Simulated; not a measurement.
# Calculated records

Some values are withheld and marked by numbers in brackets.

Lattice dynamics of BaTiO3 (model cell, started as cubic perovskite with Ti in the octahedra). Symmetry: Pm-3m, No. 221, cubic system. Conventional cell: a = 3.970 Å, b = 3.970 Å, c = 3.970 Å, α = 90.00°, β = 90.00°, γ = 90.00°. Nearest to Ba lie 12 O at 2.81 Å. Nearest to Ti lie 6 O at 1.99 Å. Nearest to O lie 2 Ti at 1.99 Å and 4 Ba at 2.81 Å. Farther neighbours and most contacts between anions are not listed. The calculation used DFT PBEsol, scalar-relativistic, plane waves, PAW; PAW set soft_1, with cutoff 420 eV, 8×8×8 k-mesh, 4×4×4 q-mesh, fixed occupations, PAW set soft 1 in one of its runs. The space group after relaxation (within 0.01 Å) is Pm-3m, the volume per atom is 12.5 Å³ and the gap on the k-mesh is 1.82 eV. The highest optical mode at the zone centre (no LO-TO term) is [1], the top of the zone-centre spectrum with the field is 659 cm⁻¹ and the lowest optical zone-centre mode is -188 cm⁻¹. The mean high-frequency dielectric constant is 6.73 and the largest Born charge (third of the trace) is 7.34 e. The lowest mode on the q mesh (acoustic modes at Γ apart) is -188 cm⁻¹. The highest frequency on the path or at a solved wavevector is 749 cm⁻¹ and for “imaginary modes on the 4×4×4 q mesh” the answer is yes. It took 4 runs, 13 min in all on 4 threads of Arm Neoverse V1, shared host (the runs of this entry). The program's warnings: vibrations at or below zero. Spin-orbit coupling is left out, which can matter for the heavy elements here. The PAW files were made for PBE and serve the other functionals too. The starting cell was built on a prototype and not taken from a measurement, so the phase need not exist. These are harmonic frequencies at zero temperature: anharmonic shifts, linewidths and thermal expansion are left out.

```xyz
5
Lattice="3.9701 0.0000 0.0000 0.0000 3.9701 0.0000 0.0000 0.0000 3.9701" Properties=species:S:1:pos:R:3 pbc="T T T"
Ba    0.0000    0.0000    0.0000
Ti    1.9851    1.9851    1.9851
O     1.9851    1.9851    0.0000
O     1.9851    0.0000    1.9851
O     0.0000    1.9851    1.9851
```

Fill in the bracketed values.

[1] highest optical mode at the zone centre (no LO-TO term) (BaTiO3 (model cell, started as cubic perovskite with Ti in the octahedra)): 467 cm⁻¹. Without the field, the optical modes at Γ span -188 to 467 cm⁻¹ (negative means imaginary).

[Logs are printed without paths, hosts, clocks, repeated set-up lines and the standing remarks that a program may print on its own settings, such as how far it seeks lower states.]

[Hosts, paths, dates, database ids (printed as entryN), source tags and the programs' standing remarks are cut or masked in the printed files.]
